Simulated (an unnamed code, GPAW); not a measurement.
# Y2COS MXene monolayer: simulated STM images, part 2 of 4

What would a tunnelling microscope show on Y2COS MXene monolayer?

GPAW 26.7.0 and the unnamed code; unnamed-code plane waves; layer without images along its normal, relaxation of atoms and in-plane cell (the session's first sound run).

So far. Step 2 (Relaxing the atoms): The relaxation lowered the energy of the cell by 1.69 eV.

## Step 3: The slab's potential

With the geometry fixed, the planar mean of the potential gives the vacuum level on each side.

This step: GPAW, PAW setups; slab in vacuum (GPAW 26.7.0).

The cell differs from the one that the last finished run ended in (c 35.594 → 23.460 Å).

The input, run.py:

```python
import json
import numpy as np
from ase import Atoms
from ase.dft.stm import STM
from gpaw import GPAW, PW

slab = Atoms(
    ['S', 'Y', 'C', 'Y', 'O'],
    positions=[
        [0.00000, 2.09953, 9.00000],
        [1.81825, 1.04976, 10.61788],
        [-0.00000, -0.00000, 11.99330],
        [0.00000, 2.09953, 13.78351],
        [1.81825, 1.04976, 14.46022]],
    cell=[[3.63649, 0.0, 0.0], [-1.81825, 3.14929, 0.0], [0.0, 0.0, 23.4602]],
    pbc=[True, True, False])

slab.calc = GPAW(mode=PW(500), xc='PBE', kpts={'size': (9, 9, 1), 'gamma': True},
                 occupations={'name': 'fermi-dirac', 'width': 0.05}, nbands='160%',
                 convergence={'density': 1e-05}, maxiter=200,
                 poissonsolver={'dipolelayer': 'xy'},
                 symmetry={'tolerance': 1e-3}, txt='slab.txt')
result = {}
energy = slab.get_potential_energy()
fermi = slab.calc.get_fermi_level()
v = slab.calc.get_electrostatic_potential().mean((0, 1)) - fermi
n = slab.calc.get_pseudo_density().mean((0, 1))
L = slab.cell[2, 2]
z = np.arange(len(v)) * L / len(v)
low, high = slab.positions[:, 2].min(), slab.positions[:, 2].max()
below, above = np.interp([low - 6.8, high + 6.8], z, v)
slopes = [np.interp(x, z, np.gradient(v, z)) for x in (low - 6.8, high + 6.8)]
eps = np.array([[slab.calc.get_eigenvalues(k, s) for k in range(len(slab.calc.get_ibz_k_points()))]
                for s in range(slab.calc.get_number_of_spins())]) - fermi
top, bottom = eps[eps < 0].max(), eps[eps > 0].min()
dipole = slab.get_dipole_moment()[2]
print(f'energy {energy:.4f} eV, Fermi level {fermi:.4f} eV, dipole {dipole:.5f} e A')
print(f'potential 6.8 A off the faces, from the Fermi level: lower {below:.4f} eV, upper {above:.4f} eV')
print(f'slope of the potential there: lower {slopes[0]:.5f}, upper {slopes[1]:.5f} eV/A')
print(f'nearest levels on the mesh: {top:.4f} and {bottom:.4f} eV')
print('magnetic moment', round(slab.get_magnetic_moment(), 3))
result.update(energy=energy, fermi=fermi, dipole=dipole, below=below, above=above, slopes=slopes, edges=[top, bottom],
              z=z.tolist(), v=v.tolist(), n=n.tolist(), positions=slab.positions.tolist(),
              forces=slab.get_forces(apply_constraint=False).tolist(), moments=slab.get_magnetic_moments().tolist())

# Images need the states of the whole zone, up to time reversal
slab.calc = slab.calc.fixed_density(symmetry={'point_group': False}, txt='states.txt',
                                    convergence={'bands': 'CBM+0.8'})
stm = STM(slab)
result['stm'] = []
for bias in [-0.5, 0.5]:
    height = high + 3.0
    current = stm.get_averaged_current(bias, height)
    x, y, h = stm.scan(bias, current)
    i, f = divmod(height / L * stm.ldos.shape[2], 1)
    I = abs((1 - f) * stm.ldos[:, :, int(i)] + f * stm.ldos[:, :, int(i) + 1])
    print(f'bias {bias} V: mean current at 3.0 A {current:.4e}, corrugation {np.ptp(h):.4f} A')
    result['stm'].append(dict(bias=bias, current=current, h=(h - high).tolist(), I=I.tolist()))
json.dump(result, open('result.json', 'w'))
```

The run is started by

```sh
> OMP_NUM_THREADS=1 OPENBLAS_NUM_THREADS=1 python run.py
```

What it wrote:

```text
energy -33.6876 eV, Fermi level -2.0722 eV, dipole 0.10442 e A
potential 6.8 A off the faces, from the Fermi level: lower 6.7928 eV, upper 5.1418 eV
slope of the potential there: lower -0.00026, upper 0.00042 eV/A
nearest levels on the mesh: -0.0165 and 0.1768 eV
magnetic moment 0.0
bias -0.5 V: mean current at 3.0 A 5.2284e-06, corrugation 0.5422 A
bias 0.5 V: mean current at 3.0 A 3.8419e-06, corrugation 0.1638 A
```

This step gave:

| Property | Result |
| --- | --- |
| dipole along the normal | 0.1044 e·Å |
| levels nearest the Fermi level on the mesh | -0.01651, 0.1768 eV from the Fermi level |
| upper work function | 5.142 eV |
| lower work function | 6.793 eV |
| corrugation -0.5 | 0.5422 Å |
| corrugation 0.5 | 0.1638 Å |

The electrostatic potential energy of an electron (without an applied field's), less the Fermi level, planar mean oscillates, so the rows of the table below give means over windows of 1 Å about each position, cut where the curve ends. Its maxima inside the range that stand out by 2 % of the span (Å: eV): 1.3: 6.79, 9.7: -2.93, 11.5: -3.00, 12.7: 0.274. Its minima: 9.0: -12.3, 10.6: -15.7, 12.0: -6.12, 13.8: -16.3.

The electrostatic potential energy of an electron (without an applied field's), less the Fermi level, planar mean by z; means over each step:

z (Å), electrostatic potential energy of an electron (without an applied field's), less the Fermi level, planar mean (eV) and a bar from the least value:
```
        0        6.5 ##############################
        1        6.8 ##############################
        2        6.8 ##############################
        3        6.8 ##############################
        4        6.8 ##############################
        5        6.8 ##############################
        6        6.8 ##############################
        7        6.7 ##############################
        8        4.4 ###########################
        9       -7.9 #########
       10       -7.0 ###########
       11       -9.8 #######
       12       -3.8 ###############
       13       -3.7 ###############
       14      -14.5 
       15       -0.6 ####################
       16        4.9 ###########################
       17        5.1 ############################
       18        5.1 ############################
       19        5.1 ############################
       20        5.1 ############################
       21        5.1 ############################
       22        5.1 ############################
       23        5.2 ############################
```

Pseudo valence density, planar mean against z:

```tsv
z (Å)	pseudo valence density, planar mean (e/Å³)
5	6.2e-6
6	1.5e-4
7	0.00393
8	0.0932
9	0.312
10	0.389
11	0.550
12	0.342
13	0.238
14	0.930
15	0.251
16	0.00923
17	4.7e-4
18	2.6e-5
```

Tip height over the top atom over a1 and a2. Sample bias -0.5 V, constant current at the mean current 3.0 Å over the top atom.

Values in Å, 12 rows by 16 columns, each cell a mean:
```
2.73 2.75 2.80 2.86 2.92 2.96 2.99 3.00 3.00 2.98 2.95 2.90 2.84 2.78 2.75 2.73
2.81 2.82 2.83 2.85 2.88 2.91 2.92 2.93 2.91 2.90 2.87 2.85 2.83 2.82 2.81 2.81
2.91 2.89 2.87 2.86 2.85 2.86 2.87 2.86 2.86 2.86 2.88 2.89 2.91 2.92 2.92 2.92
2.99 2.96 2.92 2.88 2.84 2.83 2.83 2.86 2.90 2.94 2.97 3.00 3.02 3.04 3.03 3.02
3.04 2.99 2.94 2.90 2.85 2.84 2.88 2.92 2.98 3.03 3.07 3.09 3.11 3.11 3.10 3.08
3.06 3.00 2.94 2.89 2.85 2.88 2.93 2.99 3.06 3.10 3.14 3.17 3.18 3.17 3.15 3.11
3.05 2.98 2.92 2.86 2.88 2.94 3.01 3.07 3.13 3.17 3.21 3.22 3.22 3.20 3.16 3.11
3.01 2.93 2.87 2.85 2.91 2.98 3.06 3.12 3.18 3.21 3.23 3.23 3.22 3.19 3.14 3.09
2.94 2.87 2.83 2.86 2.94 3.01 3.08 3.14 3.20 3.22 3.23 3.23 3.20 3.15 3.09 3.03
2.84 2.78 2.80 2.87 2.96 3.04 3.09 3.14 3.19 3.20 3.20 3.18 3.12 3.07 3.01 2.93
2.75 2.74 2.79 2.87 2.96 3.03 3.08 3.12 3.14 3.14 3.13 3.10 3.05 2.99 2.91 2.83
2.70 2.73 2.79 2.87 2.95 3.00 3.05 3.08 3.08 3.08 3.06 3.01 2.95 2.88 2.80 2.74
```
Columns: a1 from 0 to 0.95; rows upwards: a2 from 0 to 0.95.

Local density of states summed over the bias window over a1 and a2. Sample bias -0.5 V, constant height 3.0 Å over the top atom.

Ten even steps from '0' (2.92 × 1e-6 arbitrary) to '9' (9.40 × 1e-6 arbitrary):
```
00001123344332110000
00000122222221000000
00000111111110000000
11001111111110011101
21111111111111122222
32211111111122333433
43211111111234445544
43211111112345666665
54211111124567777776
54211111245678888876
53211112356789999876
43211123467899999876
42100124578999999875
31000134678999998764
21001234678999987643
10001235678999876532
00001245678888765421
00000234677777643200
00001234566665432100
00001234455544321000
```
Columns: a1 from 0 to 0.95; rows upwards: a2 from 0 to 0.95.

Tip height over the top atom over a1 and a2. Sample bias 0.5 V, constant current at the mean current 3.0 Å over the top atom.

Values in Å, 12 rows by 16 columns, each cell a mean:
```
2.93 2.93 2.94 2.96 2.99 3.00 3.01 3.00 3.00 3.01 3.00 2.98 2.95 2.93 2.93 2.93
2.94 2.94 2.95 2.96 2.97 2.98 2.99 2.99 2.98 2.98 2.97 2.96 2.94 2.94 2.94 2.94
2.97 2.97 2.97 2.96 2.97 2.98 2.99 2.99 2.97 2.96 2.97 2.97 2.97 2.97 2.97 2.97
3.01 3.00 2.99 2.98 2.99 3.00 3.00 2.99 2.98 2.99 3.01 3.01 3.01 3.00 3.00 3.01
3.03 3.01 2.99 2.98 2.99 3.00 2.99 2.99 3.00 3.02 3.03 3.03 3.04 3.05 3.04 3.03
3.03 3.00 2.99 2.98 2.98 2.98 2.99 3.00 3.03 3.05 3.05 3.05 3.07 3.06 3.05 3.05
3.03 3.01 2.98 2.96 2.97 2.99 3.02 3.03 3.06 3.07 3.07 3.08 3.07 3.07 3.07 3.06
3.02 2.99 2.97 2.96 2.98 3.01 3.03 3.04 3.06 3.07 3.09 3.09 3.08 3.06 3.05 3.04
2.99 2.96 2.95 2.96 2.99 3.01 3.03 3.05 3.07 3.08 3.08 3.08 3.07 3.06 3.03 3.01
2.95 2.93 2.94 2.96 2.98 3.00 3.04 3.06 3.06 3.07 3.07 3.06 3.05 3.03 3.00 2.97
2.93 2.93 2.94 2.95 2.98 3.01 3.03 3.04 3.06 3.07 3.05 3.04 3.02 2.99 2.96 2.94
2.93 2.93 2.94 2.96 2.98 3.01 3.03 3.04 3.04 3.04 3.03 3.01 2.98 2.96 2.94 2.93
```
Columns: a1 from 0 to 0.95; rows upwards: a2 from 0 to 0.95.

Local density of states summed over the bias window over a1 and a2. Sample bias 0.5 V, constant height 3.0 Å over the top atom.

Values in units of 1e-6 arbitrary, 12 rows by 16 columns, each cell a mean:
```
3.3 3.3 3.3 3.5 3.7 3.9 3.9 3.8 3.9 3.9 3.8 3.6 3.4 3.3 3.3 3.3
3.3 3.4 3.4 3.5 3.6 3.7 3.7 3.7 3.7 3.6 3.6 3.5 3.4 3.3 3.3 3.3
3.6 3.6 3.6 3.5 3.6 3.7 3.7 3.7 3.6 3.5 3.6 3.6 3.6 3.5 3.5 3.5
3.9 3.9 3.7 3.6 3.8 3.9 3.8 3.7 3.7 3.8 3.9 3.9 3.9 3.9 3.9 3.9
4.1 3.9 3.7 3.7 3.8 3.8 3.7 3.7 3.8 4.0 4.1 4.1 4.2 4.2 4.1 4.1
4.0 3.8 3.7 3.7 3.6 3.7 3.7 3.8 4.0 4.3 4.3 4.3 4.4 4.3 4.3 4.3
4.1 3.9 3.7 3.5 3.6 3.8 4.0 4.1 4.4 4.5 4.4 4.4 4.4 4.4 4.5 4.3
4.0 3.8 3.6 3.5 3.7 3.9 4.1 4.2 4.3 4.4 4.5 4.5 4.4 4.3 4.2 4.1
3.7 3.5 3.4 3.5 3.7 3.9 4.1 4.3 4.4 4.4 4.5 4.4 4.4 4.3 4.1 3.9
3.4 3.3 3.3 3.4 3.6 3.9 4.2 4.3 4.3 4.4 4.4 4.3 4.3 4.1 3.8 3.6
3.3 3.3 3.3 3.4 3.6 3.9 4.1 4.2 4.4 4.4 4.3 4.1 4.0 3.7 3.5 3.3
3.4 3.3 3.3 3.4 3.7 3.9 4.1 4.1 4.2 4.2 4.1 4.0 3.7 3.5 3.3 3.3
```
Columns: a1 from 0 to 0.95; rows upwards: a2 from 0 to 0.95.

Force by atom:

```tsv
atom	x (eV/Å)	y (eV/Å)	z (eV/Å)	size
S1	0.0000	0.0000	0.0297	0.0297
Y2	0.0000	0.0000	-0.0061	0.0061
C3	0.0000	0.0000	0.0007	0.0007
Y4	0.0000	0.0000	0.0212	0.0212
O5	0.0000	0.0000	-0.0602	0.0602
```

The potential is flat to 4.2e-4 eV/Å where it is read, so the vacuum is wide enough. The geometry is the other program's minimum; here the largest force on a free atom is 0.060 eV/Å.

(Part 2 of 4 ends here.)

[Logs are printed without paths, hosts, clocks, repeated set-up lines and the standing remarks that a program may print on its own settings, such as how far it seeks lower states.]

[Hosts, paths, dates, database ids (printed as entryN), source tags and the programs' standing remarks are cut or masked in the printed files.]
